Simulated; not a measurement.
## Magnetic state of 1 ML Ni on Ta(001), 2 substrate layers from several starts

Aim: find out whether 1 ML Ni on Ta(001), 2 substrate layers carries moments, and which collinear order costs least.

Method: LDA; plane-wave spin-polarised DFT, collinear, PAW, self-consistent single point; PAW set soft_1.

### 1. Set-up

The cell holds 3 atoms: 2 Ta and 1 Ni. Cell: a = 3.303 Å, b = 3.303 Å, c = 16.946 Å, α = 90.0°, β = 90.0°, γ = 90.0°. pseudomorphic film on the measured substrate lattice, hard-sphere layer spacings, unrelaxed, 14 A of vacuum. Vacuum lies along c.

### 2. Order 1, typed as ferro +

A self-consistent run from these starting moments shows which magnetic state they lead to.

All moments start parallel, the simplest order.

Contents of input.yaml:

```yaml
crystal:
  lattice:
    - [3.30256, 0.0, 0.0]
    - [0.0, 3.30256, 0.0]
    - [0.0, 0.0, 16.945775]
  atoms:
    - { symbol: Ta, position: [0.0, 0.0, 0.413082] }
    - { symbol: Ta, position: [0.5, 0.5, 0.510527] }
    - { symbol: Ni, position: [0.0, 0.0, 0.586918], spin: 1.0 }
magnetization:
  spin_polarized: true
kpoints:
  mp_grid: { grid: [10, 10, 1] }
hamiltonian:
  xc: lda
  pseudopotentials: { kind: paw, paw: { folder: soft_1 }, xc_functional: pbe }
scf:
  occupations: { method: fermi_dirac, width: 0.15 }
  lower_state_search: "off"
checkpoint:
  write: ground.run
  compress: false
  write_wavefunctions: false
  write_every: 100000
```

Run with:

```console
$ dft run input.yaml --threads 4 --pin off --max-ram 8192MiB --backend cpu --events-out ev --progress --plain --runs-dir out
```

Numbers of over 12 decimals in the logs are rounded to 6 here.

Output:

```text
band count auto-derived: 28 (N_el = 44.0; filled up to band 22; 27 by the electrons, moments and atoms)
Engine: dft, aarch64-unknown-linux-gnu
Pseudopotentials: kind: paw
Pseudopotential: Ta, paw, valence charge 13, recommended cutoff 420 eV (normal), soft_1/Ta.paw
Pseudopotential: Ni, paw, valence charge 18, recommended cutoff 420 eV (normal), soft_1/Ni.paw
Functional definition: SPW92
  exchange = slater_x
  correlation = pw_c
Crystal: 3 atoms, lattice volume = 184.826 Å³
Basis set: ecut = 420 eV, 3633 PW (Γ)
Bands: 28, of which v1, the nominal top of the filled ones, is band 22 counted from 1 (21 counted from 0)
Symmetry: 8 space group operations
Space group: P4mm (ITA 99), of the structure as read, at distance tolerance 5.7e-5 Å
Magnetic group: BNS 99.163 (UNI 823), of the structure as read, at distance tolerance 5.7e-5 Å
k-points: 21 of 100
Non-local potential: Ta, projectors of the file, l = 0: 3, l = 1: 2, l = 2: 2, l = 3: 1
Non-local potential: Ni, projectors of the file, l = 0: 3, l = 1: 2, l = 2: 3, l = 3: 1
PAW form: soft (Blöchl's): semilocal exchange-correlation on the pseudo side does not see the compensation charge
PAW frozen core: Ta, regenerated for the run's functional, and the local potential with it (the file was generated under x = pbe(κ = 0.804, μ = 0.219515), c = pbe(β = 0.066725))
PAW frozen core: Ni, regenerated for the run's functional, and the local potential with it (the file was generated under x = pbe(κ = 0.804, μ = 0.219515), c = pbe(β = 0.066725))
PAW one-centre angular grid: Ta, 590 points (default); XC on 64 Gauss nodes
PAW one-centre angular grid: Ni, 590 points (default); XC on 64 Gauss nodes
Initial density: superposition of atomic densities (neutral atoms: chi_scale 0, normalization atom)
Starting moments: Σ|m| = 1 μB on 1 of 3 sites
Initial wavefunctions: pseudopotential atomic-orbital guess
Functional: x = slater, c = lda
SCF iter   1: F=—  HF=-25139.648805 eV  |F-HF|=—  |Δ(HF+E_count)|=         —  Δρ=7.35e-2 (↑2.37e-2 ↓7.35e-2)  dr2=3.74e1  dr2_m=1.31e0  M=0.277 μB ∫|m|=0.298 μB  β_m=0.30  ethr=3.10e-3  ⟨swp⟩=7.5  Hψ=5651  notcnv=0
preconditioner: auto → LDOS  [metal: Δε(μ)=0.015 eV  Ē_g=5.089 eV  σ=0.150 eV  W_gap=0.03  n_scr=30 (ndim 8)  ℏωp=12.2 eV  f_vac=0.596  D(μ)=3.49/eV (n_scr^D=8)]
spin=Collinear: LDOS preconditioning applied to the charge; magnetization (m = ρ↑ − ρ↓) channel mixes plain (no charge-response kernel on spin).
SCF iter   2: F=—  HF=-25136.858455 eV  |F-HF|=—  |Δ(HF+E_count)|=    2.79e0  Δρ=3.43e-2 (↑1.15e-2 ↓3.43e-2)  dr2=9.60e0  dr2_m=5.21e-1  M=0.259 μB ∫|m|=0.291 μB  β_m=0.30  ethr=3.10e-3  ⟨swp⟩=3.3  Hψ=2570  notcnv=0
SCF iter   3: F=—  HF=-25136.206010 eV  |F-HF|=—  |Δ(HF+E_count)|=   6.52e-1  Δρ=1.42e-2 (↑1.42e-2 ↓1.25e-2)  dr2=7.31e-1  dr2_m=2.25e-1  M=0.214 μB ∫|m|=0.300 μB  β_m=0.30  ethr=3.10e-3  ⟨swp⟩=2.8  Hψ=2115  notcnv=0
SCF iter   4: F=—  HF=-25136.171258 eV  |F-HF|=—  |Δ(HF+E_count)|=   3.48e-2  Δρ=1.63e-2 (↑6.11e-3 ↓1.63e-2)  dr2=5.68e-1  dr2_m=1.73e-1  M=0.172 μB ∫|m|=0.237 μB  β_m=0.30  ethr=1.66e-3  ⟨swp⟩=2.2  Hψ=1519  notcnv=0
SCF iter   5: F=—  HF=-25136.166138 eV  |F-HF|=—  |Δ(HF+E_count)|=   5.12e-3  Δρ=1.23e-2 (↑1.23e-2 ↓2.31e-3)  dr2=6.02e-1  dr2_m=7.26e-2  M=0.177 μB ∫|m|=0.257 μB  β_m=0.30  ethr=1.29e-3  ⟨swp⟩=2.2  Hψ=1774  notcnv=0
SCF iter   6: F=—  HF=-25136.150964 eV  |F-HF|=—  |Δ(HF+E_count)|=   1.52e-2  Δρ=6.71e-3 (↑6.71e-3 ↓5.89e-3)  dr2=1.11e-2  dr2_m=6.54e-2  M=0.141 μB ∫|m|=0.207 μB  β_m=0.30  ethr=1.29e-3  ⟨swp⟩=1.1  Hψ=1436  notcnv=0
SCF iter   7: F=—  HF=-25136.157980 eV  |F-HF|=—  |Δ(HF+E_count)|=   7.02e-3  Δρ=6.55e-3 (↑6.55e-3 ↓3.85e-3)  dr2=2.23e-2  dr2_m=4.56e-2  M=0.121 μB ∫|m|=0.183 μB  β_m=0.30  ethr=2.53e-5  ⟨swp⟩=2.4  Hψ=1912  notcnv=0
SCF iter   8: F=—  HF=-25136.160134 eV  |F-HF|=—  |Δ(HF+E_count)|=   2.15e-3  Δρ=5.13e-3 (↑5.13e-3 ↓3.83e-3)  dr2=8.35e-3  dr2_m=3.39e-2  M=0.102 μB ∫|m|=0.157 μB  β_m=0.30  ethr=2.53e-5  ⟨swp⟩=1.0  Hψ=1177  notcnv=0
Mixer restart at iter 8: flushing history
spin-set hold released at iteration 8 (site moments contracting): the magnetisation degrees of freedom join the quasi-Newton model from the next iteration; the mixer history was flushed
SCF iter   9: F=—  HF=-25136.161815 eV  |F-HF|=—  |Δ(HF+E_count)|=   1.68e-3  Δρ=4.07e-3 (↑4.07e-3 ↓3.61e-3)  dr2=2.40e-3  dr2_m=2.49e-2  M=0.086 μB ∫|m|=0.136 μB  β_m=0.45  ethr=1.90e-5  ⟨swp⟩=1.1  Hψ=1181  notcnv=0
[...]
SCF iter  14: F=—  HF=-25136.167088 eV  |F-HF|=—  |Δ(HF+E_count)|=   6.53e-6  Δρ=1.86e-5 (↑1.86e-5 ↓1.08e-5)  dr2=1.35e-6  dr2_m=1.46e-7  M=0.000 μB ∫|m|=0.001 μB  β_m=0.80  ethr=1.14e-8  ⟨swp⟩=2.1  Hψ=1613  notcnv=0
iter 15 did not close the SCF: its close was put off for a magnetic moment that had not settled (scf_convergence_deferred on its scf_iter line)
SCF iter  15: F=-25136.167088 eV  HF=-25136.167088 eV  |F-HF|=3.99e-8  |Δ(HF+E_count)|=   3.40e-7  Δρ=2.15e-6 (↑2.04e-6 ↓2.15e-6)  dr2=2.19e-8  dr2_m=6.35e-9  M=0.000 μB ∫|m|=0.000 μB  β_m=0.90  ethr=2.27e-10  ⟨swp⟩=1.9  Hψ=3243  notcnv=0
iter 16 did not close the SCF: its close was put off for a magnetic moment that had not settled (scf_convergence_deferred on its scf_iter line)
SCF iter  16: F=-25136.167088 eV  HF=-25136.167088 eV  |F-HF|=1.14e-8  |Δ(HF+E_count)|=   5.96e-8  Δρ=1.63e-6 (↑1.52e-6 ↓1.63e-6)  dr2=1.48e-8  dr2_m=1.18e-9  M=0.000 μB ∫|m|=0.000 μB  β_m=0.95  ethr=4.98e-11  ⟨swp⟩=1.1  Hψ=3346  notcnv=0
iter 17 did not close the SCF: its close was put off for a magnetic moment that had not settled (scf_convergence_deferred on its scf_iter line)
SCF iter  17: F=-25136.167088 eV  HF=-25136.167088 eV  |F-HF|=2.07e-9  |Δ(HF+E_count)|=   2.63e-9  Δρ=7.60e-7 (↑7.60e-7 ↓7.15e-7)  dr2=2.49e-9  dr2_m=2.14e-10  M=0.000 μB ∫|m|=0.000 μB  β_m=0.86  ethr=3.36e-11  ⟨swp⟩=1.0  Hψ=2910  notcnv=0
iter 18 did not close the SCF: its close was put off for a magnetic moment that had not settled (scf_convergence_deferred on its scf_iter line)
SCF iter  18: F=-25136.167088 eV  HF=-25136.167088 eV  |F-HF|=3.67e-10  |Δ(HF+E_count)|=  1.42e-10  Δρ=3.16e-7 (↑2.70e-7 ↓3.16e-7)  dr2=5.67e-10  dr2_m=5.03e-11  M=0.000 μB ∫|m|=0.000 μB  β_m=0.93  ethr=5.65e-12  ⟨swp⟩=1.1  Hψ=3098  notcnv=0
SCF iter  19: F=-25136.167088 eV  HF=-25136.167088 eV  |F-HF|=8.73e-11  |Δ(HF+E_count)|=  2.55e-10  Δρ=1.56e-7 (↑1.29e-7 ↓1.56e-7)  dr2=9.57e-11  dr2_m=1.13e-11  M=0.000 μB ∫|m|=0.000 μB  ethr=1.29e-12  ⟨swp⟩=1.0  Hψ=2929  notcnv=0
WARN: the starting moments were not kept: the SCF closed with an absolute magnetisation of 1.3e-5 μB, where they sum to 1 μB in size (1 site). That is at most 0.1 of that sum. Measured as dr2_m measures the in/out step, that magnetisation stands 1.9e-11 eV from none, at or under the dr2_threshold of 1.0e-7 eV: it is no larger than a step whose dr2_m would equal this threshold. The system may hold no moment; this SCF  [...]
SCF 1 converged in 19 iterations: F = -25136.167088 eV  dr2 = 9.57e-11
  greatest PAW one-centre occupation: 1.001 electrons in one spin orbital (limit 2), on the Ni atom at site 2 (counted from 0), in its partial waves of l = 1
SCF converged after 19 iterations
Magnetization: 0.0000 μB (22.0000 up, 22.0000 down)
Absolute magnetization: 0.0000 μB (∫|ρ↑−ρ↓|, with the PAW one-centre terms)
Spin contamination: 0.0000 ħ² per cell (⟨S²⟩ above its minimum at these occupations)
Per-site moments (μB) at R_I (Å): [(7.179461830758931e-6, 1.179792), (6.430369581745942e-7, 1.101398), (-3.838094186289948e-7, 1.101398)]
Free energy (F): -25136.167088 eV
Harris-Foulkes:  -25136.167088 eV  (|F-HF|=8.73e-11)
Internal energy: -25135.848946 eV  (E = F + TS)
E sigma→0 (E₀):  -25136.008017 eV
Entropy (-TS):   -0.318143 eV (-106.048 meV/atom)
Fermi energy:    1.454299 eV
--- Per-component energies (eV) ---
  E_band       = -1250.055411
  E_kinetic    = 1115.881961
  E_local      = -29685.789972  (includes V_loc(G=0)·N_el)
  E_nonlocal   = -121.076479
  E_hartree    = 14432.302566
  E_xc         = -740.612895
  E_vxc        = -602.578244  (∫ρ·V_xc dr)
  E_paw        = -17709.045803  (= ΣΔE_a)
  E_vpaw       = -821.099911  (= ΣTr[D̂ρ^β])
  E_aug_tail   = 0.001047  (compensation charges beyond the density's cutoff)
  E_ewald      = 7571.538512
  E_core_change = 0.952115  (= ΣΔE_core)
  E_smearing   = -0.318143  (= −TS)
  E_closure    = -0.000000  (closes the sum)
  Σ components = -25136.167088   (vs F -25136.167088, Δ=0.00e0)
```

It took 6.9 s on 4 threads of Arm Neoverse V2, shared host; peak memory 0.5 GiB.

Reading the cycles: dr2 is the Hartree energy of the density residual (eV), the measure of convergence; HF is the Harris–Foulkes estimate of the energy, which meets the free energy F at convergence.

The site moment vanishes on all atoms.

The run ends non-magnetic by the rule used here (no moment over 0.15 μB; the largest is 0.000).

### 3. Order 2, typed as antiferro q=(1/2,1/2,0) +−

Wavevectors q are in fractions of the reciprocal vectors of the first cell as typed.

Now an order with opposed moments, at the same cutoff and smearing.

This order needs a doubled cell of 6 atoms.

input.yaml, the sections that differ from step 2:

```yaml
crystal:
  lattice:
    - [6.60512, 0.0, 0.0]
    - [3.30256, 3.30256, 0.0]
    - [0.0, 0.0, 16.945775]
  atoms:
    - { symbol: Ta, position: [0.0, 0.0, 0.413082] }
    - { symbol: Ta, position: [0.5, 0.0, 0.413082] }
    - { symbol: Ta, position: [0.0, 0.5, 0.510527] }
    - { symbol: Ta, position: [0.5, 0.5, 0.510527] }
    - { symbol: Ni, position: [0.0, 0.0, 0.586918], spin: 1.0 }
    - { symbol: Ni, position: [0.5, 0.0, 0.586918], spin: -1.0 }
kpoints:
  mp_grid: { grid: [5, 10, 1] }
# magnetization, hamiltonian, scf, checkpoint: as in step 2
```

Output:

```text
[...]
Crystal: 6 atoms, lattice volume = 369.652 Å³
Basis set: ecut = 420 eV, 7201 PW (Γ)
Bands: 56, of which v1, the nominal top of the filled ones, is band 44 counted from 1 (43 counted from 0)
[... 1 set-up line as in the run before ...]
[...]
k-points: 12 of 50
[...]
Starting moments: Σ|m| = 2 μB on 2 of 6 sites
Starting magnetic order: antiferromagnet; a translation exchanges its spin sublattices: spin-degenerate at every k-point
[...]
the translation (0.5, 0, 0) carries every atom to within crystal.symmetry.tolerance of an atom of its element with the starting moment reversed, but both spin channels are solved: the dense FFT box has an odd point count along it
SCF iter   1: F=—  HF=-50279.288052 eV  |F-HF|=—  |Δ(HF+E_count)|=         —  Δρ=5.51e-2 (↑5.51e-2 ↓5.51e-2)  dr2=7.47e1  dr2_m=2.79e0  M=0.000 μB ∫|m|=0.354 μB  β_m=0.30  ethr=3.10e-3  ⟨swp⟩=8.3  Hψ=6150  notcnv=0
[...]
SCF iter  23: F=-50272.334178 eV  HF=-50272.334178 eV  |F-HF|=2.57e-9  |Δ(HF+E_count)|=  6.18e-10  Δρ=4.48e-7 (↑4.18e-7 ↓4.48e-7)  dr2=2.84e-9  dr2_m=2.60e-12  M=-0.000 μB ∫|m|=0.000 μB  ethr=1.57e-12  ⟨swp⟩=1.0  Hψ=3375  notcnv=0
[...]
SCF 1 converged in 23 iterations: F = -50272.334178 eV  dr2 = 2.84e-9
[...]
SCF converged after 23 iterations
an eigenvalue changed by more than its tolerance at an iteration that met the thresholds in force, so the SCF went on 3 times, its first undamped step at iteration 20: the last check found none over its tolerance
Magnetization: -0.0000 μB (44.0000 up, 44.0000 down)
Absolute magnetization: 0.0000 μB (∫|ρ↑−ρ↓|, with the PAW one-centre terms)
[...]
Per-site moments (μB) at R_I (Å): [(1.5279416605943968e-6, 1.179792), (-1.5439500993950357e-6, 1.179792), (6.472040419082386e-9, 1.101398), (6.47204040903821e-9, 1.101398), (-4.887707108652816e-7, 1.101398), (4.118104560648084e-7, 1.101398)]
Free energy (F): -50272.334178 eV
[...]
Internal energy: -50271.697892 eV  (E = F + TS)
E sigma→0 (E₀):  -50272.016035 eV
Entropy (-TS):   -0.636285 eV (-106.048 meV/atom)
Fermi energy:    1.454296 eV
[...]
```

It took 21 s on 4 threads; peak memory 0.93 GiB; 80 s of CPU time.

The site moment vanishes on all atoms.

The run ends non-magnetic by the rule used here (no moment over 0.15 μB; the largest is 0.000).

### 4. Summary of results

- lowest state found: non-magnetic
- starts that kept a moment: 0 of 2

**Reading.** None of the 2 starts keeps a moment, so these runs find no magnetism at this level; orders in larger cells may still exist. The runs' energies spread over under 0.001 meV an atom.

**Limits.** Only free energies at a smearing of 0.15 eV are compared; with states at the Fermi level the differences shift at zero width. Only 1 distinct collinear end states were compared; further patterns, canted and longer-period orders are not in the ranking. The program's own search for lower states was off in the run that this rests on.

[Logs and program files are shortened in this print: banners, set-up blocks, solver, clock and traceback lines can be left out without a mark of their own.]

[Logs are printed without paths, hosts, clocks, repeated set-up lines and the standing remarks that a program may print on its own settings, such as how far it seeks lower states.]

[Hosts, paths, dates, database ids (printed as entryN), source tags and the programs' standing remarks are cut or masked in the printed files.]

[Where a cell is said to come from a database of computed structures, the database is the Materials Project.]
